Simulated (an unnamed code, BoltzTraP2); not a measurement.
# Carriers in CdSnS2 (invented, alpha-NaFeO2 type)

Wanted: the gap, valleys, effective masses and constant-relaxation-time transport of CdSnS2 (invented, alpha-NaFeO2 type).

Program: the unnamed code. Level of theory: DFT PBE, scalar-relativistic, plane waves, PAW. Results are calculated unless marked as measured.

## 1. Set-up

Symmetry: R-3m, No. 166, trigonal system. The conventional cell has a = 3.946 Å, b = 3.946 Å, c = 19.330 Å, α = 90.00°, β = 90.00°, γ = 120.00°. Nearest to Cd lie 6 S at 2.79 Å. Nearest to Sn lie 6 S at 2.79 Å. Nearest to S lie 3 Cd at 2.79 Å and 3 Sn at 2.79 Å. Farther neighbours and most contacts between anions are not listed.

## 2. A first look on a coarse mesh

A coarse mesh with broad smearing shows cheaply whether there is a gap and how far the cell is from rest. The later settings follow from it.

File input.yaml:

```yaml
crystal:
  lattice:
    - [1.972828, 1.139013, 6.443229]
    - [-1.972828, 1.139013, 6.443229]
    - [0.0, -2.278025, 6.443229]
  atoms:
    - { symbol: Cd, position: [1.0, 0.0, 0.0] }
    - { symbol: Sn, position: [0.5, 0.5, 0.5] }
    - { symbol: S, position: [0.25, 0.25, 0.25] }
    - { symbol: S, position: [0.75, 0.75, 0.75] }
kpoints:
  mp_grid: { grid: [6, 6, 6] }
hamiltonian:
  xc: pbe
scf:
  occupations: { method: gaussian, width: 0.1 }
output:
  forces: true
  stress: true
  eigenvalues: true
```

Run with:

```sh
$ dft run input.yaml --threads 2 --pin off --max-ram 5120MiB --backend cpu --events-out ev --progress --plain --runs-dir out
```

Numbers of over 12 decimals in the logs are rounded to 6 here.

The log of the run:

```text
basis.fft_grid_basis auto: the FFT boxes are laid along the combinations [[1, 0, -1], [0, 1, -1], [0, 0, 1]] of the cell's own vectors, 3.946, 3.946 and 6.834 Å long. The dense box has 27×27×48 points. Along the cell's own vectors, as sized, it would have 48×48×48, 3.16 times as many. Of the 12 symmetry operations that the crystal satisfies within crystal.symmetry.tolerance (time reversal apart; of a slab, those that [...]
Engine: dft, x86_64-unknown-linux-gnu
Pseudopotentials: kind: paw
Pseudopotential: Cd, paw, valence charge 20, recommended cutoff 420 eV (normal), Cd.paw
Pseudopotential: Sn, paw, valence charge 14, recommended cutoff 420 eV (normal), Sn.paw
Pseudopotential: S, paw, valence charge 6, recommended cutoff 420 eV (normal), S.paw
Functional definition: PBE
  parameter kappa = 0.804
  parameter beta = 0.066725
  exchange = pbe_x(kappa = kappa, mu = beta*pi^2/3)
  correlation = pbe_c(beta = beta)
Crystal: 4 atoms, lattice volume = 86.871 Å³
Basis set: ecut = 420 eV, 1731 PW (Γ), FFT grids on a1−a3, a2−a3, a3, exchange–correlation on 54×54×96 points (8 copies of the dense FFT grid, shifted against one another)
Bands: 28, of which v1, the nominal top of the filled ones, is band 23 counted from 1 (22 counted from 0)
Symmetry: 12 space group operations
Space group: R-3m (ITA 166), of the structure as read, at distance tolerance 4.4e-5 Å
k-points: 32 of 216
Non-local potential: Cd, projectors of the file, l = 0: 3, l = 1: 2, l = 2: 2, l = 3: 1
Non-local potential: Sn, projectors of the file, l = 0: 2, l = 1: 2, l = 2: 2, l = 3: 2
Non-local potential: S, projectors of the file, l = 0: 2, l = 1: 2, l = 2: 2
PAW form: soft (Blöchl's): semilocal exchange-correlation on the pseudo side does not see the compensation charge
PAW one-centre angular grid: Cd, 590 points (default); XC on 64 Gauss nodes
PAW one-centre angular grid: Sn, 590 points (default); XC on 64 Gauss nodes
PAW one-centre angular grid: S, 110 points (default); XC on 64 Gauss nodes
Initial density: superposition of atomic densities (neutral atoms: chi_scale 0, normalization atom), corrected by the library's trained network
Initial wavefunctions: pseudopotential atomic-orbital guess
Functional: x = pbe(κ = 0.804, μ = 0.219515), c = pbe(β = 0.066725)
SCF iter   1: F=—  HF=-16084.453971 eV  |F-HF|=—  |Δ(HF+E_count)|=         —  Δρ=1.62e-3  dr2=2.36e-3  ethr=1.77e-3  ⟨swp⟩=5.8  Hψ=3687  notcnv=0
preconditioner: auto → Resta (q_TF=auto, 2.454 Å⁻¹)  ε∞=4.1  [insulator: Δε(μ)=0.209 eV  Ē_g=14.028 eV  σ=0.100 eV  W_gap=0.84  n_scr=22 (ndim 8)  ℏωp=24.6 eV  f_vac=0.001  D(μ)=0.19/eV (n_scr^D=0)  ε∞_Penn≈4.1]
SCF iter   2: F=—  HF=-16084.453492 eV  |F-HF|=—  |Δ(HF+E_count)|=   4.79e-4  Δρ=8.75e-4  dr2=5.09e-4  ethr=5.14e-6  ⟨swp⟩=2.0  Hψ=1592  notcnv=0
SCF iter   3: F=—  HF=-16084.453573 eV  |F-HF|=—  |Δ(HF+E_count)|=   8.10e-5  Δρ=2.39e-4  dr2=4.08e-5  ethr=1.11e-6  ⟨swp⟩=2.8  Hψ=1450  notcnv=0
SCF iter   4: F=—  HF=-16084.453619 eV  |F-HF|=—  |Δ(HF+E_count)|=   4.54e-5  Δρ=4.96e-5  dr2=1.86e-6  ethr=8.88e-8  ⟨swp⟩=2.0  Hψ=1272  notcnv=0
SCF iter   5: F=—  HF=-16084.453619 eV  |F-HF|=—  |Δ(HF+E_count)|=   7.40e-7  Δρ=1.45e-5  dr2=1.56e-7  ethr=4.05e-9  ⟨swp⟩=2.2  Hψ=1388  notcnv=0
SCF iter   6: F=-16084.453620 eV  HF=-16084.453620 eV  |F-HF|=6.26e-9  |Δ(HF+E_count)|=   1.66e-7  Δρ=4.14e-6  dr2=1.65e-8  ethr=2.17e-10  ⟨swp⟩=8.3  Hψ=4136  notcnv=0
SCF 1 converged in 6 iterations: F = -16084.453620 eV  dr2 = 1.65e-8
  greatest PAW one-centre occupation: 1.000 electrons in one spin orbital (limit 2), on the Cd atom at site 0 (counted from 0), in its partial waves of l = 0
SCF converged after 6 iterations
Free energy (F): -16084.453620 eV
Harris-Foulkes:  -16084.453620 eV  (|F-HF|=6.26e-9)
Internal energy: -16084.452592 eV  (E = F + TS)
E sigma→0 (E₀):  -16084.453106 eV
Entropy (-TS):   -0.001027 eV (-0.257 meV/atom)
Fermi energy:    10.288582 eV
--- Per-component energies (eV) ---
  E_band       = -530.149628
  E_kinetic    = 905.173259
  E_local      = -4733.393134  (includes V_loc(G=0)·N_el)
  E_nonlocal   = 58.644940
  E_hartree    = 2316.974512
  E_xc         = -755.279975
  E_vxc        = -494.387768  (∫ρ·V_xc dr)
  E_paw        = -9417.033561  (= ΣΔE_a)
  E_vpaw       = -900.133715  (= ΣTr[D̂ρ^β])
  E_aug_tail   = 0.000017  (compensation charges beyond the density's cutoff)
  E_ewald      = -4459.538651
  E_smearing   = -0.001027  (= −TS)
  E_closure    = -0.000000  (closes the sum)
  Σ components = -16084.453620   (vs F -16084.453620, Δ=0.00e0)
--- Forces (eV/Å), atoms counted from 1 ---
  atom   1  Cd    -0.00000000     0.00000000     0.00000000
  atom   2  Sn    -0.00000000    -0.00000000    -0.00000000
  atom   3  S      0.00000000     0.00000002     0.76988175
  atom   4  S      0.00000000    -0.00000002    -0.76988175
  max |Σ_I F_I| component: 3.70e-17 eV/Å
--- Stress (GPa, compression-positive) ---
        4.579348       0.000000       0.000000
        0.000000       4.579348      -0.000000
       -0.000000      -0.000000       3.258479
  P = ⅓ Tr σ = 4.1391 GPa (41.391 kbar)
--- Band table (eV; the first three rows and the last of 32) ---
  k-point 0: bands = [... 19 lower, 7.7255, 7.7495, 8.1991, 8.1991, 11.0990, 12.7219, 12.7219, 13.5421, ... 1 higher]
  k-point 1: bands = [... 19 lower, 7.5231, 7.7102, 7.8782, 9.6713, 11.1464, 12.5086, 13.3180, 14.6454, ... 1 higher]
  k-point 2: bands = [... 19 lower, 7.1159, 7.3980, 7.4151, 9.3687, 11.0361, 13.1442, 14.0839, 14.1951, ... 1 higher]
  k-point 31: bands = [... 19 lower, 7.8786, 7.9745, 7.9745, 9.9661, 10.8386, 13.3957, 13.3957, 14.3754, ... 1 higher]
```

It took 3 s on 2 threads of Intel Xeon Platinum 8375C at 2.90GHz (Ice Lake), shared host; peak memory 0.45 GiB; 4.5 s of CPU time.

This step gave:

| Property | Result |
| --- | --- |
| free energy | -16084.4536 eV |
| energy at zero smearing | -16084.4531 eV |
| smearing term TS | 0.001027 eV |
| pressure | 4.139 GPa |
| energy per atom | -4021.1133 eV |
| volume per atom | 21.72 Å³ |
| VBM k | 0, 0.1667, -0.1667 |
| CBM k | 0, 0, -0.5 |
| gap on the ground-state mesh | 0.1989 eV |
| direct gap on the ground-state mesh | 0.8724 eV |

Force by atom:

| atom | x (eV/Å) | y (eV/Å) | z (eV/Å) | size |
| --- | --- | --- | --- | --- |
| Cd1 | 0.000 | 0.000 | 0.000 | 0.000 |
| Sn2 | 0.000 | 0.000 | 0.000 | 0.000 |
| S3 | 0.000 | 0.000 | 0.770 | 0.770 |
| S4 | 0.000 | 0.000 | -0.770 | 0.770 |

The cell starts compressed (4.1 GPa), and the mesh shows a gap of 0.20 eV.

## 3. Rough relaxation

The start is far from rest, so a rough relaxation on the coarse mesh comes first.

input.yaml: that of step 2 with these lines changed.

```diff
@@ -20 +20,6 @@
   eigenvalues: true
+relax:
+  adjacent_minimum: "off"
+  f_tol: 0.05
+  max_steps: 80
+  cell: { stress_tol: 0.5 }
```

The log of the run:

```text
[...]
Crystal: 4 atoms, lattice volume = 86.871 Å³
Basis set: ecut = 420 eV, 1731 PW (Γ), FFT grids on a1−a3, a2−a3, a3, exchange–correlation on 54×54×96 points (8 copies of the dense FFT grid, shifted against one another)
Bands: 28, of which v1, the nominal top of the filled ones, is band 23 counted from 1 (22 counted from 0)
Symmetry: 12 space group operations
[...]
k-points: 32 of 216
[...]
SCF iter   1: F=—  HF=-16084.453971 eV  |F-HF|=—  |Δ(HF+E_count)|=         —  Δρ=1.62e-3  dr2=2.36e-3  ethr=1.77e-3  ⟨swp⟩=5.8  Hψ=3687  notcnv=0
[...]
SCF iter   6: F=-16084.453620 eV  HF=-16084.453620 eV  |F-HF|=6.26e-9  |Δ(HF+E_count)|=   1.66e-7  Δρ=4.14e-6  dr2=1.65e-8  ethr=2.17e-10  ⟨swp⟩=8.3  Hψ=4135  notcnv=0
SCF 1 converged in 6 iterations: F = -16084.453620 eV  dr2 = 1.65e-8
[...]
relax step   1: F+E_penalty+E_count = -16084.45361955 eV  Δ(F+E_penalty+E_count) = +0.000e0 eV  max|allowed force component| = 7.699e-1 eV/Å  Δτ_max = 0.0000 Å  P = +4.139 GPa  Ω = 86.871 Å³  (6 SCF iters, dr2 threshold 1.00e-7 eV, accepted)
Crystal: 4 atoms, lattice volume = 95.024 Å³
Basis set: ecut = 420 eV, 1857 PW (Γ), FFT grids on a1−a3, a2−a3, a3, exchange–correlation on 54×54×96 points (8 copies of the dense FFT grid, shifted against one another)
[...]
iter 1 solved again at ethr=7.46e-5 eV; its pass at ethr=3.10e-3 eV (dr2=3.43e-2 eV) is discarded
[...]
SCF iter   6: F=-16084.540610 eV  HF=-16084.540610 eV  |F-HF|=4.76e-7  |Δ(HF+E_count)|=   6.79e-7  Δρ=2.12e-5  dr2=2.88e-7  ethr=8.70e-10  ⟨swp⟩=4.2  Hψ=4246  notcnv=0
SCF 2 converged in 6 iterations: F = -16084.540610 eV  dr2 = 2.88e-7
relax step   2: F+E_penalty+E_count = -16084.54061021 eV  Δ(F+E_penalty+E_count) = -8.699e-2 eV  max|allowed force component| = 4.817e-1 eV/Å  Δτ_max = 0.1950 Å  P = -1.869 GPa  Ω = 95.024 Å³  energy of the carried Pulay correction = -1.940e-3 eV  (6 SCF iters, dr2 threshold 4.00e-7 eV, accepted)
Crystal: 4 atoms, lattice volume = 92.434 Å³
Basis set: ecut = 420 eV, 1821 PW (Γ), FFT grids on a1−a3, a2−a3, a3, exchange–correlation on 54×54×96 points (8 copies of the dense FFT grid, shifted against one another)
[...]
SCF iter   6: F=-16084.600507 eV  HF=-16084.600507 eV  |F-HF|=4.71e-8  |Δ(HF+E_count)|=   2.68e-7  Δρ=5.88e-6  dr2=2.44e-8  ethr=8.70e-10  ⟨swp⟩=5.9  Hψ=3771  notcnv=0
SCF 3 converged in 6 iterations: F = -16084.600507 eV  dr2 = 2.44e-8
relax step   3: F+E_penalty+E_count = -16084.60050747 eV  Δ(F+E_penalty+E_count) = -5.990e-2 eV  max|allowed force component| = 1.804e-2 eV/Å  Δτ_max = 0.0777 Å  P = -0.419 GPa  Ω = 92.434 Å³  energy of the carried Pulay correction = -1.343e-3 eV  (6 SCF iters, dr2 threshold 4.00e-7 eV, accepted)
[...]
relax step   4: F+E_penalty+E_count = -16084.60166337 eV  Δ(F+E_penalty+E_count) = -1.156e-3 eV  max|allowed force component| = 1.829e-2 eV/Å  Δτ_max = 0.0000 Å  P = -0.427 GPa  Ω = 92.434 Å³  stress off target by 5.01e-1 GPa  SCF on the basis re-selected at this cell (its energy is not comparable with the rows above)  (4 SCF iters)
[...]
relax step   5: F+E_penalty+E_count = -16084.60286387 eV  Δ(F+E_penalty+E_count) = -1.200e-3 eV  max|allowed force component| = 2.137e-3 eV/Å  Δτ_max = 0.0032 Å  P = +0.063 GPa  Ω = 91.719 Å³  energy of the carried Pulay correction = +1.480e-4 eV  (4 SCF iters, dr2 threshold 4.00e-7 eV, accepted)
Basis set: ecut = 420 eV, 1779 PW (Γ), FFT grids on a1−a3, a2−a3, a3, exchange–correlation on 54×54×96 points (8 copies of the dense FFT grid, shifted against one another)
[...]
SCF iter   4: F=-16084.602712 eV  HF=-16084.602712 eV  |F-HF|=6.71e-10  |Δ(HF+E_count)|=   6.20e-9  Δρ=9.38e-7  dr2=6.21e-10  ethr=8.70e-12  ⟨swp⟩=5.9  Hψ=3629  notcnv=0
SCF 6 converged in 4 iterations: F = -16084.602712 eV  dr2 = 6.21e-10
relax step   6: F+E_penalty+E_count = -16084.60271179 eV  Δ(F+E_penalty+E_count) = +1.521e-4 eV  max|allowed force component| = 2.139e-3 eV/Å  Δτ_max = 0.0000 Å  P = +0.063 GPa  Ω = 91.719 Å³  stress off target by 6.47e-2 GPa  SCF on the basis re-selected at this cell (its energy is not comparable with the rows above)  (4 SCF iters)
basis re-selected at this cell: Δ(F+E_penalty+E_count) = +1.521e-4 eV, ΔP = +0.000 GPa vs the last step (what re-selecting the basis moved, of the pressure what is left beyond the Pulay correction that the steps carried, after the strain that the cell walked since its last selection, with what the two solves' SCF thresholds leave and, on support functions, any second-order correction that the steps lacked; it is no measure of the basis error at this ecutwfc). The dense FFT grid was sized anew with the basis: this SCF ran on 27×27×48 points, the steps before it on 30×30×48, so part of this shift can come from that change (see relax.cell in the input reference). [rest of the remark cut]
SCF converged after 4 iterations
Free energy (F): -16084.602712 eV
[...]
Internal energy: -16084.602708 eV  (E = F + TS)
E sigma→0 (E₀):  -16084.602710 eV
Entropy (-TS):   -0.000004 eV (-0.001 meV/atom)
Fermi energy:    9.357694 eV
[...]
--- Forces (eV/Å), atoms counted from 1 ---
  atom   1  Cd     0.00000000     0.00000000     0.00000000
  atom   2  Sn     0.00000000    -0.00000000     0.00000000
  atom   3  S      0.00000000     0.00000000     0.00213940
  atom   4  S     -0.00000000    -0.00000000    -0.00213940
  max |Σ_I F_I| component: 1.85e-17 eV/Å
--- Stress (GPa, compression-positive) ---
        0.061814      -0.000000       0.000000
       -0.000000       0.061814       0.000000
        0.000000       0.000000       0.064733
  P = ⅓ Tr σ = 0.0628 GPa (0.628 kbar)
--- Band table (eV; the first three rows and the last of 32) ---
  k-point 0: bands = [... 19 lower, 7.1224, 7.1224, 7.5759, 7.5759, 10.3903, 11.8083, 11.8083, 12.5758, ... 1 higher]
  k-point 1: bands = [... 19 lower, 6.9686, 7.0995, 7.2375, 8.5973, 10.4268, 11.5673, 12.2843, 13.5152, ... 1 higher]
  k-point 2: bands = [... 19 lower, 6.6290, 6.7542, 6.7644, 8.3589, 10.2531, 11.9170, 12.8358, 13.3106, ... 1 higher]
  k-point 31: bands = [... 19 lower, 7.2328, 7.3964, 7.3964, 9.1278, 9.8548, 12.4419, 12.4419, 13.1417, ... 1 higher]
--- Relaxed structure (4 steps of the walk, 4 accepted, 2 SCFs on fresh bases) ---
  F+E_penalty+E_count = -16084.60271179 eV   max|allowed force component| = 2.139e-3 eV/Å   (the final SCF, on the basis selected at the relaxed cell)
  cell:  # Å, volume = 91.7195 Å³
    - [2.017108, 1.164578, 6.507477]
    - [-2.017108, 1.164578, 6.507477]
    - [0, -2.329156, 6.507477]
  atoms:
    - { symbol: Cd, position: [1.0, 5.551115123125783e-17, -5.551115123125783e-17] }
    - { symbol: Sn, position: [0.5, 0.5, 0.500000] }
    - { symbol: S, position: [0.255902, 0.255902, 0.255902] }
    - { symbol: S, position: [0.744098, 0.744098, 0.744098] }
```

Run time: 9.9 s. Hardware: 2 threads; peak memory 0.49 GiB.

Step by step:

| step | energy less that of the first step (eV) | largest force component (eV/Å) | pressure (GPa) | volume (Å³) |
| --- | --- | --- | --- | --- |
| 1 | 0.0000 | 0.7699 | 4.14 | 86.87 |
| 2 | -0.0870 | 0.4817 | -1.87 | 95.02 |
| 3 | -0.1469 | 0.0180 | -0.42 | 92.43 |
| 4* | -0.1480 | 0.0183 | -0.43 | 92.43 |
| 5 | -0.1492 | 0.0021 | 0.06 | 91.72 |
| 6* | -0.1491 | 0.0021 | 0.06 | 91.72 |

Relaxation steps marked * repeat the geometry before them on a plane-wave basis chosen anew for their cell, so energy and pressure can jump there.

Forces are held to the 12 operations that the run works with; a distortion that breaks them can't arise in this run.

| conventional cell, symmetrised | before | after | change |
| --- | --- | --- | --- |
| a (Å) | 3.946 | 4.034 | +2.2 % |
| b (Å) | 3.946 | 4.034 | +2.2 % |
| c (Å) | 19.330 | 19.522 | +1.0 % |
| volume (Å³/atom) | 21.72 | 22.93 | +5.6 % |

The atoms that moved most (Å, as changes of fractional coordinates times the final cell):

| atom | dx | dy | dz | length |
| --- | --- | --- | --- | --- |
| S3 | 0.000 | 0.000 | 0.115 | 0.115 |
| S4 | 0.000 | 0.000 | -0.115 | 0.115 |

Final coordinates:

```xyz
4
Lattice="2.0171 1.1646 6.5075 -2.0171 1.1646 6.5075 0.0000 -2.3292 6.5075" Properties=species:S:1:pos:R:3 pbc="T T T"
Cd    2.0171    1.1646    6.5075
Sn    0.0000    0.0000    9.7612
S     0.0000    0.0000    4.9958
S     0.0000    0.0000   14.5266
```

Numbers from this step:

```yaml
free_energy: -16084.6027 eV
pressure: 0.06279 GPa
energy_per_atom: -4021.1507 eV
volume_per_atom: 22.93 Å³
vbm_k: -0.5, -0.5, -0.5
gap_on_the_ground_state_mesh: 0.4758 eV
direct_gap_on_the_ground_state_mesh: 0.7270 eV
```

The relaxation ends with a largest force component of 0.0021 eV/Å and a pressure of 0.06 GPa.

## 4. Relaxation

Gaps and masses hang on the geometry, which is therefore relaxed at this level first.

File input.yaml:

```yaml
crystal:
  lattice:
    - [2.0171080343, 1.1645780349, 6.5074767868]
    - [-2.0171080343, 1.1645780349, 6.5074767868]
    - [0.0, -2.3291555649, 6.5074768772]
  atoms:
    - { symbol: Cd, position: [1.0, 0.0, 0.0] }
    - { symbol: Sn, position: [0.5, 0.5, 0.5] }
    - { symbol: S, position: [0.255901545, 0.255901545, 0.255901545] }
    - { symbol: S, position: [0.744098455, 0.744098455, 0.744098455] }
kpoints:
  mp_grid: { grid: [12, 12, 12] }
hamiltonian:
  xc: pbe
scf:
  occupations: { method: gaussian, width: 0.02 }
output:
  forces: true
  stress: true
  eigenvalues: true
relax:
  adjacent_minimum: "off"
  f_tol: 0.005
  max_steps: 80
  cell: { stress_tol: 0.05 }
```

The log of the run:

```text
[...]
Crystal: 4 atoms, lattice volume = 91.719 Å³
Basis set: ecut = 420 eV, 1779 PW (Γ), FFT grids on a1−a3, a2−a3, a3, exchange–correlation on 54×54×96 points (8 copies of the dense FFT grid, shifted against one another)
Bands: 28, of which v1, the nominal top of the filled ones, is band 23 counted from 1 (22 counted from 0)
Symmetry: 12 space group operations
[...]
--- Relaxed structure (3 steps of the walk, 3 accepted, 1 SCFs on fresh bases) ---
[...]
cell:  # Å, volume = 91.7469 Å³
    - [2.017444, 1.164772, 6.507255]
    - [-2.017444, 1.164772, 6.507255]
    - [0, -2.329543, 6.507255]
  atoms:
    - { symbol: Cd, position: [1.0, 0.0, -5.551115123125783e-17] }
    - { symbol: Sn, position: [0.5, 0.5, 0.500000] }
    - { symbol: S, position: [0.255840, 0.255840, 0.255840] }
    - { symbol: S, position: [0.744160, 0.744160, 0.744160] }
[key lines of the parts left out:]
SCF converged after 4 iterations
Free energy (F): -16084.611670 eV
Fermi energy:    9.398122 eV
P = ⅓ Tr σ = -0.0006 GPa (-0.006 kbar)
```

It took 31 s on 2 threads; peak memory 0.72 GiB; 61 s of CPU time.

Little changed from the start: no atom moved by 0.005 Å and no cell edge by 0.1 %.

This step gave:

* free energy: -16084.6117 eV
* pressure: -5.71e-4 GPa
* energy per atom: -4021.1529 eV
* volume per atom: 22.94 Å³
* VBM k: 0.4167, -0.5, -0.5
* gap on the ground-state mesh: 0.4007 eV
* direct gap on the ground-state mesh: 0.7303 eV

(Part 1 of 3 ends here.)

[Launcher and loader lines and one remark on files are left out of these logs.]

[Logs are printed without paths, hosts, clocks, repeated set-up lines and the standing remarks that a program may print on its own settings, such as how far it seeks lower states.]

[Hosts, paths, dates, database ids (printed as entryN), source tags and the programs' standing remarks are cut or masked in the printed files.]
